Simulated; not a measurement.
# Calculated records

2H-WSSe monolayer in a perpendicular field. The cell holds 3 atoms: 1 Se, 1 W and 1 S. Its edges and angles: a = 3.221 Å, b = 3.221 Å, c = 21.261 Å, α = 90.0°, β = 90.0°, γ = 120.0°. Vacuum lies along c. The calculation used plane-wave DFT, PBE-D3(BJ), built-in PAW (set soft_1); PAW set soft_1 (and 1 further level or step), with cutoff 420 eV, 18×18×1 k-mesh, smearing width 0.02585 eV, 1 layers, stack 2H-WSSe monolayer, PAW set soft 1 in one of its runs. The gap without field is 1.79 eV. The ionisation energy, upper face is 5.76 eV. The electron affinity, upper face is 3.97 eV. The step between the vacuum levels is 0.741 eV and the equivalent conductor thickness, atoms held is 5.36 Å. It took 4 runs, 1.7 min in all on 2 threads of Arm Neoverse V1, shared host (the runs of this entry). The induced dipole equals that of a perfect conductor 5.36 Å thick, while the outer atoms lie 3.26 Å apart; an out-of-plane ε follows only once a thickness t is chosen, by 1 − 1/ε = 5.36 Å / t. The two faces differ: the vacuum level above lies 0.74 eV higher than the one below. The program's warnings: xc potential rough in thin density. Semilocal functionals give gaps that are too small, and excitons are not included. Spin-orbit coupling is left out, which matters for the bands of elements this heavy.

1T-ZrSe2 monolayer in a perpendicular field. The cell holds 3 atoms: 2 Se and 1 Zr. Its edges and angles: a = 3.755 Å, b = 3.755 Å, c = 21.188 Å, α = 90.0°, β = 90.0°, γ = 120.0°. Vacuum lies along c. The calculation used plane-wave DFT, PBE-D3(BJ), built-in PAW (set soft_1); PAW set soft_1 (and 1 further level or step), with cutoff 420 eV, 12×12×1 k-mesh, smearing width 0.02585 eV, 1 layers, stack 1T-ZrSe2 monolayer, PAW set soft 1 in one of its runs. The gap without field is 0.379 eV and the ionisation energy, upper face is 5.52 eV. The electron affinity, upper face is 5.14 eV. The equivalent conductor thickness, atoms held is 5.27 Å. It took 4 runs, 95 s in all on 2 threads of Arm Neoverse V1, shared host (the runs of this entry). The induced dipole equals that of a perfect conductor 5.27 Å thick, while the outer atoms lie 3.19 Å apart; an out-of-plane ε follows only once a thickness t is chosen, by 1 − 1/ε = 5.27 Å / t. The gap stays within 0.01 eV of 0.38 eV over the fields run, up to 0.1 V/Å in size. The program's warnings: xc potential rough in thin density. Semilocal functionals give gaps that are too small, and excitons are not included. Spin-orbit coupling is left out.

Bismuthene monolayer in a perpendicular field. The cell holds 2 atoms: 2 Bi. Its edges and angles: a = 4.277 Å, b = 4.277 Å, c = 19.749 Å, α = 90.0°, β = 90.0°, γ = 120.0°. Vacuum lies along c. The calculation used plane-wave DFT, PBE-D3(BJ), built-in PAW (set soft_1); PAW set soft_1 (and 1 further level or step), with cutoff 420 eV, 12×12×1 k-mesh, smearing width 0.02585 eV, 1 layers, stack bismuthene monolayer, PAW set soft 1 in one of its runs. The gap without field is 0.578 eV, the ionisation energy, upper face is 4.01 eV and the electron affinity, upper face is 3.43 eV. The equivalent conductor thickness, atoms held is 4.79 Å. It took 4 runs, 69 s in all on 2 threads of Arm Neoverse V1, shared host (the runs of this entry). The induced dipole equals that of a perfect conductor 4.79 Å thick, while the outer atoms lie 1.75 Å apart; an out-of-plane ε follows only once a thickness t is chosen, by 1 − 1/ε = 4.79 Å / t. The gap stays within 0.01 eV of 0.58 eV over the fields run, up to 0.1 V/Å in size. The program's warnings: xc potential rough in thin density. Semilocal functionals give gaps that are too small, and excitons are not included. Spin-orbit coupling is left out, which matters for the bands of elements this heavy.

1T-MnSeTe monolayer in a perpendicular field. The cell holds 3 atoms: 1 Te, 1 Mn and 1 Se. Its edges and angles: a = 3.617 Å, b = 3.617 Å, c = 21.074 Å, α = 90.0°, β = 90.0°, γ = 120.0°. Vacuum lies along c. The calculation used plane-wave DFT, PBE-D3(BJ), built-in PAW (set soft_1); PAW set soft_1 (and 1 further level or step), with cutoff 420 eV, 18×18×1 k-mesh, smearing width 0.02585 eV, collinear spin, 1 layers, stack 1T-MnSeTe monolayer, PAW set soft 1, starting moments -0.1 2.98 -0.06 μB in one of its runs. The gap without field is none. The work function, upper face is 5.09 eV, the step between the vacuum levels is 0.614 eV and the equivalent conductor thickness, atoms held is 5.60 Å. It took 4 runs, 11 min in all on 2 threads of Arm Neoverse V1, shared host (the runs of this entry). The induced dipole equals that of a perfect conductor 5.60 Å thick, while the outer atoms lie 3.07 Å apart. The two faces differ: the vacuum level above lies 0.61 eV higher than the one below. The run is spin-polarised, with a total moment of 3.01 μB a cell (absolute 3.54). The program's warnings: dispersion switch in reach and xc potential rough in thin density. There is no gap over 0.03 eV, with or without the field. For an open d or f shell that can be the fault of a semilocal functional without a Hubbard term. Spin-orbit coupling is left out, which matters for the bands of elements this heavy.

```xyz
3
Lattice="3.6169 0.0000 0.0000 -1.8085 3.1324 0.0000 0.0000 0.0000 21.0742" Properties=species:S:1:pos:R:3
Te    1.8085    1.0441    9.0000
Mn    0.0000    0.0000   10.7325
Se    0.0000    2.0882   12.0742
```

[Logs are printed without paths, hosts, clocks, repeated set-up lines and the standing remarks that a program may print on its own settings, such as how far it seeks lower states.]

[Hosts, paths, dates, database ids (printed as entryN), source tags and the programs' standing remarks are cut or masked in the printed files.]

[Maps of the electrostatic potential energy from the program leave out the sawtooth potential of an applied field or a dipole correction, so their vacuum need not be flat; planar profiles and work functions include it.]
